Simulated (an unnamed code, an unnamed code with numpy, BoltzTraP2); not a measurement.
# Strain and the band edges of TlAgF2 (invented, alpha-NaFeO2 type)

Wanted: volume and shear deformation potentials of TlAgF2 (invented, alpha-NaFeO2 type), with elastic constants from the same runs. The cell was relaxed beforehand at this level; its volume lies 17.4 % under that of the starting entry.

Method: DFT LDA, scalar-relativistic, plane waves, PAW, in the unnamed code.

This is a report of a sequence of runs, with most program output left out.

**1. The structure**

It takes space group R-3m (No. 166, trigonal). The conventional cell has a = 3.883 Å, b = 3.883 Å, c = 14.221 Å, α = 90.00°, β = 90.00°, γ = 120.00°. Nearest to Ag lie 6 F at 2.42 Å. Tl has 6 F at 2.68 Å nearest. F has 3 Ag at 2.42 Å nearest. Farther neighbours and most contacts between anions are not listed.

**2. Tight relaxation**

The runs that follow take small differences, which need a base closer to rest than an ordinary relaxation gives.

The input, input.yaml:

```yaml
crystal:
  lattice:
    - [1.9414054791, 1.1208709759, 4.7401926331]
    - [-1.9414054791, 1.1208709759, 4.7401926331]
    - [0.0, -2.2417419519, 4.7401926331]
  atoms:
    - { symbol: Ag, position: [1.0, 0.0, 0.0] }
    - { symbol: Tl, position: [0.5, 0.5, 0.5] }
    - { symbol: F, position: [0.2700600053, 0.2700600053, 0.2700600053] }
    - { symbol: F, position: [0.7299399947, 0.7299399947, 0.7299399947] }
kpoints:
  mp_grid: { grid: [9, 9, 9] }
hamiltonian:
  xc: lda
scf:
  occupations: { method: fixed }
output:
  forces: true
  stress: true
  eigenvalues: true
relax:
  adjacent_minimum: "off"
  f_tol: 0.001
  max_steps: 60
  cell: { stress_tol: 0.01 }
```

Started as:

```bash
> dft run input.yaml --threads 2 --pin off --max-ram 5120MiB --backend cpu --events-out ev --progress --plain --runs-dir out
```

Run time: 21 s. Hardware: 2 threads of AMD EPYC 7R43, shared host; peak memory 0.48 GiB.

The steps of the relaxation:

```tsv
step	energy less that of the first step (eV)	largest force component (eV/Å)	pressure (GPa)	volume (Å³)
1	0.0000	0.0003	0.00	61.89
2	0.0000	0.0002	0.00	61.88
3	-0.0001	0.0008	-0.01	61.88
4	-0.0001	0.0001	0.01	61.87
5*	0.0000	0.0001	0.00	61.87
```

Relaxation steps marked * repeat the geometry before them on a plane-wave basis chosen anew for their cell, so energy and pressure can jump there.

The run keeps the 12 symmetry operations that it works with, so distortions that break them were not tested.

```tsv
conventional cell, symmetrised	before	after	change
a (Å)	3.883	3.884	+0.0 %
b (Å)	3.883	3.884	+0.0 %
c (Å)	14.221	14.203	-0.1 %
volume (Å³/atom)	15.47	15.47	-0.0 %
```

Numbers from this step:

```
free energy                         : -20191.5228 eV
pressure                            : 0.002494 GPa
energy per atom                     : -5047.8807 eV
volume per atom                     : 15.47 Å³
VBM k                               : 0.3333, 0.3333, -0.4444
CBM k                               : 0.4444, 0.4444, 0.4444
gap on the ground-state mesh        : 1.068 eV
direct gap on the ground-state mesh : 1.256 eV
```

The cell shrank by 0.0 % in volume.

**3. Effective masses**

The curvature is taken from levels at small steps around each extremum, in 13 directions and at two step lengths.

The input, input.yaml:

```yaml
crystal:
  lattice:
    - [1.9422069662, 1.1213337148, 4.7344603617]
    - [-1.9422069662, 1.1213337148, 4.7344603617]
    - [0.0, -2.2426674296, 4.7344603617]
  atoms:
    - { symbol: Ag, position: [1.0, 0.0, 0.0] }
    - { symbol: Tl, position: [0.5, 0.5, 0.5] }
    - { symbol: F, position: [0.2700866875, 0.2700866875, 0.2700866875] }
    - { symbol: F, position: [0.7299133125, 0.7299133125, 0.7299133125] }
kpoints:
  mp_grid: { grid: [9, 9, 9] }
hamiltonian:
  xc: lda
scf:
  occupations: { method: gaussian, width: 0.01 }
  n_extra_bands: 10
output:
  eigenvalues: true
  eigenstates:
    kpoints:
      - [-0.5, -0.5, -0.5]
      - [-0.497527105, -0.502472895, -0.5]
      - [-0.498572274, -0.498572274, -0.502855453]
      - [-0.493971898, -0.493971898, -0.493971898]
      - [-0.497241844, -0.500739046, -0.50201911]
      - [-0.499260954, -0.502758156, -0.49798089]
      - [-0.493988887, -0.497486089, -0.495737488]
      - [-0.502513911, -0.506011113, -0.504262512]
      [... 151 more points cut here ...]
checkpoint:
  read: start.run
  write: ck
  compress: false
  write_wavefunctions: false
  write_every: 100000
```

Run time: 8.8 s. Hardware: 2 threads; peak memory 0.48 GiB; 17 s of CPU time.

Numbers from this step:

* gap: 0.994 eV
* least direct gap at the extrema: 1.185 eV

Principal masses from central differences at 0.008 and 0.03 1/Å; none where several bands meet, where no mass tensor could be fitted or where the gap at the point is too small for a parabola. Band extrema:

```tsv
band	point	k1	k2	k3	valleys in the zone	degeneracy	E - E_VBM (eV)	direct gap there (eV)	m1 (m_e)	m2 (m_e)	m3 (m_e)	DOS mass of one valley (m_e)	conductivity mass (m_e)	non-parabolicity (1/eV)
conduction	T	-0.5	-0.5	-0.5	1	1	0.994	1.185	0.276	0.481	0.481	0.4	0.385	-
valence	(0.35,0.35,0.57)	0.3469	0.3469	-0.4297	6	1	0	2.296	0.682	1.66	3.02	1.51	1.25	-
valence	Γ-S_0 0.68	0	0.24	-0.24	6	1	-0.0167	3.24	0.925	0.992	3.32	1.45	1.25	-
```

The refined gap is 0.994 eV, 74 meV under the value on the ground-state mesh, which misses an extremum. Spin–orbit coupling is left out, and with these heavy atoms it can move the edges and change the masses.

**4. Strained cell: uniform, +0.5 %**

Uniform scaling of the cell gives the volume potentials and the stiffness against it.

The cell differs from the one that the last finished run ended in (a 5.239 → 5.265 Å, b 5.239 → 5.265 Å, c 5.239 → 5.265 Å).

The input, input.yaml:

```yaml
crystal:
  lattice:
    - [1.9519180011, 1.1269403833, 4.7581326635]
    - [-1.9519180011, 1.1269403833, 4.7581326635]
    - [0.0, -2.2538807667, 4.7581326635]
  atoms:
    - { symbol: Ag, position: [1.0, 0.0, 0.0] }
    - { symbol: Tl, position: [0.5, 0.5, 0.5] }
    - { symbol: F, position: [0.2700866875, 0.2700866875, 0.2700866875] }
    - { symbol: F, position: [0.7299133125, 0.7299133125, 0.7299133125] }
kpoints:
  mp_grid: { grid: [6, 6, 6] }
hamiltonian:
  xc: lda
scf:
  occupations: { method: gaussian, width: 0.01 }
  n_extra_bands: 7
output:
  forces: true
  stress: true
  eigenvalues: true
  eigenstates:
    kpoints:
      - [0.5, 0.5, 0.5]
      - [-0.346946072, -0.346946072, 0.429728584]
      - [-0.346946072, 0.429728584, -0.346946072]
      - [0.429728584, -0.346946072, -0.346946072]
  write_potential: true
  volumetric_format: npy
relax:
  adjacent_minimum: "off"
  f_tol: 0.002
  max_steps: 30
```

It took 5 s on 2 threads; peak memory 0.42 GiB; 9.4 s of CPU time.

No atom moved by 0.005 Å in the relaxation.

From the run's Fermi level; bands 1 to 23 are filled. Levels at the listed points:

```tsv
k1	k2	k3	band 21 (eV)	band 22 (eV)	band 23 (eV)	band 24 (eV)	band 25 (eV)	band 26 (eV)
0.5	0.5	0.5	-1.53	-0.6619	-0.6619	0.5288	8.162	8.162
-0.3469	-0.3469	0.4297	-2.061	-0.7372	-0.4778	1.815	4.716	7.5
-0.3469	0.4297	-0.3469	-2.061	-0.7372	-0.4778	1.815	4.716	7.5
0.4297	-0.3469	-0.3469	-2.061	-0.7372	-0.4778	1.815	4.716	7.5
```

The pressure is -1.13 GPa.

**5. Strained cell: uniform, -0.5 %**

The same strain reversed: the difference of the two runs gives the linear term.

The cell differs from the one that the last finished run ended in (a 5.265 → 5.213 Å, b 5.265 → 5.213 Å, c 5.265 → 5.213 Å).

Edit input.yaml of step 4 so:

```diff
@@ -2,5 +2,5 @@
   lattice:
-    - [1.9519180011, 1.1269403833, 4.7581326635]
-    - [-1.9519180011, 1.1269403833, 4.7581326635]
-    - [0.0, -2.2538807667, 4.7581326635]
+    - [1.9324959314, 1.1157270462, 4.7107880599]
+    - [-1.9324959314, 1.1157270462, 4.7107880599]
+    - [0.0, -2.2314540924, 4.7107880599]
   atoms:
```

It took 4.2 s on 2 threads; peak memory 0.42 GiB; 7.7 s of CPU time.

Hardly anything moved in the relaxation; the energy changed by under 0.2 meV an atom.

From the run's Fermi level; bands 1 to 23 are filled. Levels at the listed points:

```tsv
k1	k2	k3	band 21 (eV)	band 22 (eV)	band 23 (eV)	band 24 (eV)	band 25 (eV)	band 26 (eV)
0.5	0.5	0.5	-1.558	-0.6612	-0.6612	0.5193	8.317	8.317
-0.3469	-0.3469	0.4297	-2.114	-0.7394	-0.462	1.836	4.774	7.624
-0.3469	0.4297	-0.3469	-2.114	-0.7394	-0.462	1.836	4.774	7.624
0.4297	-0.3469	-0.3469	-2.114	-0.7394	-0.462	1.836	4.774	7.624
```

The pressure is 1.24 GPa.

**6. Strained cell: along x, +0.5 %**

A stretch along x gives the potentials and stresses for that axis.

Edit input.yaml of step 5 so:

```diff
@@ -2,5 +2,5 @@
   lattice:
-    - [1.9324959314, 1.1157270462, 4.7107880599]
-    - [-1.9324959314, 1.1157270462, 4.7107880599]
-    - [0.0, -2.2314540924, 4.7107880599]
+    - [1.9519180011, 1.1213337148, 4.7344603617]
+    - [-1.9519180011, 1.1213337148, 4.7344603617]
+    - [0.0, -2.2426674296, 4.7344603617]
   atoms:
```

It took 13 s on 2 threads; peak memory 0.47 GiB.

Step by step:

```tsv
step	energy less that of the first step (eV)	largest force component (eV/Å)
1	0.0000	0.0099
2	0.0000	0.0068
3	-0.0001	0.0019
```

The run keeps the 4 symmetry operations that it works with, so distortions that break them were not tested.

The relaxed structure:

```
Ag Tl F
1.0
     1.95192    1.12133    4.73446
    -1.95192    1.12133    4.73446
     0.00000   -2.24267    4.73446
Ag Tl F
1 1 2
Cartesian
  1.9519 1.1213 4.7345
  0.0000 0.0000 7.1017
  0.0000 -0.0054 3.8358
  0.0000 0.0054 10.3675
```

From the run's Fermi level; bands 1 to 23 are filled. Levels at the listed points:

```tsv
k1	k2	k3	band 21 (eV)	band 22 (eV)	band 23 (eV)	band 24 (eV)	band 25 (eV)	band 26 (eV)
0.5	0.5	0.5	-1.542	-0.688	-0.6624	0.519	8.178	8.211
-0.3469	-0.3469	0.4297	-2.087	-0.7695	-0.4682	1.818	4.726	7.498
-0.3469	0.4297	-0.3469	-2.088	-0.7427	-0.4919	1.812	4.721	7.541
0.4297	-0.3469	-0.3469	-2.088	-0.7427	-0.4919	1.812	4.721	7.541
```

From the first step to the last the energy fell by 0.000 eV, and the largest move was 0.005 Å (F3 and 1 other atom alike).

**7. Strained cell: along x, -0.5 %**

The opposite sign, so that central differences cancel the even orders.

Edit input.yaml of step 6 so:

```diff
@@ -2,4 +2,4 @@
   lattice:
-    - [1.9519180011, 1.1213337148, 4.7344603617]
-    - [-1.9519180011, 1.1213337148, 4.7344603617]
+    - [1.9324959314, 1.1213337148, 4.7344603617]
+    - [-1.9324959314, 1.1213337148, 4.7344603617]
     - [0.0, -2.2426674296, 4.7344603617]
```

Wall time 10 s (2 threads); peak memory 0.46 GiB.

Hardly anything moved in the relaxation; the energy changed by under 0.2 meV an atom.

From the run's Fermi level; bands 1 to 23 are filled. Levels at the listed points:

```tsv
k1	k2	k3	band 21 (eV)	band 22 (eV)	band 23 (eV)	band 24 (eV)	band 25 (eV)	band 26 (eV)
0.5	0.5	0.5	-1.562	-0.6754	-0.6498	0.5149	8.251	8.287
-0.3469	-0.3469	0.4297	-2.103	-0.7219	-0.4863	1.819	4.749	7.613
-0.3469	0.4297	-0.3469	-2.101	-0.749	-0.4619	1.825	4.755	7.567
0.4297	-0.3469	-0.3469	-2.101	-0.749	-0.4619	1.825	4.755	7.567
```

**8. Strained cell: along z, +0.5 %**

A stretch along z gives the potentials and stresses for that axis.

The cell differs from the one that the last finished run ended in (a 5.235 → 5.260 Å, b 5.235 → 5.260 Å, c 5.239 → 5.260 Å).

Edit input.yaml of step 7 so:

```diff
@@ -2,5 +2,5 @@
   lattice:
-    - [1.9324959314, 1.1213337148, 4.7344603617]
-    - [-1.9324959314, 1.1213337148, 4.7344603617]
-    - [0.0, -2.2426674296, 4.7344603617]
+    - [1.9422069662, 1.1213337148, 4.7581326635]
+    - [-1.9422069662, 1.1213337148, 4.7581326635]
+    - [0.0, -2.2426674296, 4.7581326635]
   atoms:
```

It took 5.4 s on 2 threads; peak memory 0.43 GiB; 10 s of CPU time.

From the run's Fermi level; bands 1 to 23 are filled. Levels at the listed points:

```tsv
k1	k2	k3	band 21 (eV)	band 22 (eV)	band 23 (eV)	band 24 (eV)	band 25 (eV)	band 26 (eV)
0.5	0.5	0.5	-1.553	-0.6555	-0.6555	0.5202	8.233	8.233
-0.3469	-0.3469	0.4297	-2.078	-0.7312	-0.4677	1.819	4.745	7.554
-0.3469	0.4297	-0.3469	-2.078	-0.7312	-0.4677	1.819	4.745	7.554
0.4297	-0.3469	-0.3469	-2.078	-0.7312	-0.4677	1.819	4.745	7.554
```

**9. Strained cell: along z, -0.5 %**

The cell differs from the one that the last finished run ended in (a 5.260 → 5.217 Å, b 5.260 → 5.217 Å, c 5.260 → 5.217 Å, α 43.3 → 43.7°, β 43.3 → 43.7°, γ 43.3 → 43.7°).

Edit input.yaml of step 8 so:

```diff
@@ -2,5 +2,5 @@
   lattice:
-    - [1.9422069662, 1.1213337148, 4.7581326635]
-    - [-1.9422069662, 1.1213337148, 4.7581326635]
-    - [0.0, -2.2426674296, 4.7581326635]
+    - [1.9422069662, 1.1213337148, 4.7107880599]
+    - [-1.9422069662, 1.1213337148, 4.7107880599]
+    - [0.0, -2.2426674296, 4.7107880599]
   atoms:
```

Wall time 4.2 s (2 threads); peak memory 0.43 GiB.

From the run's Fermi level; bands 1 to 23 are filled. Levels at the listed points:

```tsv
k1	k2	k3	band 21 (eV)	band 22 (eV)	band 23 (eV)	band 24 (eV)	band 25 (eV)	band 26 (eV)
0.5	0.5	0.5	-1.534	-0.6675	-0.6675	0.5279	8.244	8.244
-0.3469	-0.3469	0.4297	-2.095	-0.7451	-0.4722	1.832	4.745	7.569
-0.3469	0.4297	-0.3469	-2.095	-0.7451	-0.4722	1.832	4.745	7.569
0.4297	-0.3469	-0.3469	-2.095	-0.7451	-0.4722	1.832	4.745	7.569
```

**10. Deformation potentials**

Levels of different cells share no zero. Differences between bands need none; single edges are taken against the potential at the nuclei and a deep semicore band.

This step: DFT LDA, scalar-relativistic, plane waves, PAW (unnamed code with numpy post-processing).

This step gave:

| Item | Value |
| --- | --- |
| modulus for uniform scaling (Voigt) | 78.8 GPa |
| conduction volume potential | -1.76 eV, from the deepest semicore band |
| valence volume potential | -2.604 eV, from the deepest semicore band |
| longitudinal constants | 101, 101, 51.8 GPa, along x, y and z of the run's Cartesian frame, ions relaxed |
| effective acoustic potentials | 3.08, 3.18 eV, electrons and holes, as the scattering model takes them: the volume part, with a shear part where a uniaxial potential or b and d were obtained; below cubic symmetry the r.m.s. over the strain directions that were run, each counted once |
| bulk modulus | 44.4 GPa |
| volume deformation potential of the gap | 0.844 eV, dE_gap/dlnV |
| pressure coefficient of the gap | 67 meV/GPa |

Central differences at +-0.005; hydro per unit volume strain; mean over a degenerate set; potential at the nuclei: smooth potential under a Gaussian of 0.2 Å, mean over atoms; neither reference gives absolute potentials. Deformation, by row:

```tsv
strain	band	point	kx (Å⁻¹)	ky (Å⁻¹)	kz (Å⁻¹)	dE/d(strain), from the electrostatic potential at the nuclei (eV)	the same from the deepest semicore band (eV)	lowest branch less the mean (eV)	highest branch less the mean (eV)
hydro	conduction	T	0	0	-0.664	-2.638	-1.76	-	-
hydro	valence	(0.35,0.35,0.57)	0	0.417	-0.559	-3.482	-2.604	-	-
xx	conduction	T	0	0	-0.664	-2.566	-0.524	-	-
xx	valence	(0.35,0.35,0.57)	0	0.417	-0.559	-1.168	0.874	-	-
xx	valence	(0.35,0.35,0.57)	0.361	-0.209	-0.559	-5.974	-3.932	-	-
zz	conduction	T	0	0	-0.664	-3.007	-4.328	-	-
zz	valence	(0.35,0.35,0.57)	0	0.417	-0.559	-1.788	-3.11	-	-
```

One per cent more volume, by uniform scaling, moves the gap of 0.99 eV by +8 meV.

**11. Summary of results**

| Property | Result |
| --- | --- |
| modulus for uniform scaling (Voigt) | 78.8 GPa |
| conduction volume potential | -1.76 eV, from the deepest semicore band |
| valence volume potential | -2.604 eV, from the deepest semicore band |
| longitudinal constants | 101, 101, 51.8 GPa, along x, y and z of the run's Cartesian frame, ions relaxed |
| effective acoustic potentials | 3.08, 3.18 eV, electrons and holes, as the scattering model takes them: the volume part, with a shear part where a uniaxial potential or b and d were obtained; below cubic symmetry the r.m.s. over the strain directions that were run, each counted once |
| bulk modulus | 44.4 GPa |
| volume deformation potential of the gap | 0.844 eV, dE_gap/dlnV |
| pressure coefficient of the gap | 67 meV/GPa |

What this shows: The gap changes by 0.84 eV per unit of uniform volume strain, and by 67 meV per GPa of hydrostatic pressure. Uniform shrinking of the cell narrows the gap. Pressure strains the axes unevenly, the soft one most, so the pressure coefficient follows from the strain along each axis and is not the volume potential over the bulk modulus. Differences between bands need no reference. Shifts of a single edge depend on the reference, and neither one used here is absolute. Spin–orbit coupling is left out, which can shift and split bands of the heavier elements. The structure was built on a prototype and is not known to exist; its stability against other structures was not tested. Heavy hole masses rest on level differences of a few meV, which the changing plane-wave count disturbs at this cutoff; they can be off by a quarter. Below cubic symmetry pressure strains the axes unequally, so the pressure coefficient is built from the potentials along the axes and differs from −a/B.

[Launcher and loader lines and one remark on files are left out of these logs.]

[Logs are printed without paths, hosts, clocks, repeated set-up lines and the standing remarks that a program may print on its own settings, such as how far it seeks lower states.]

[Hosts, paths, dates, database ids (printed as entryN), source tags and the programs' standing remarks are cut or masked in the printed files.]
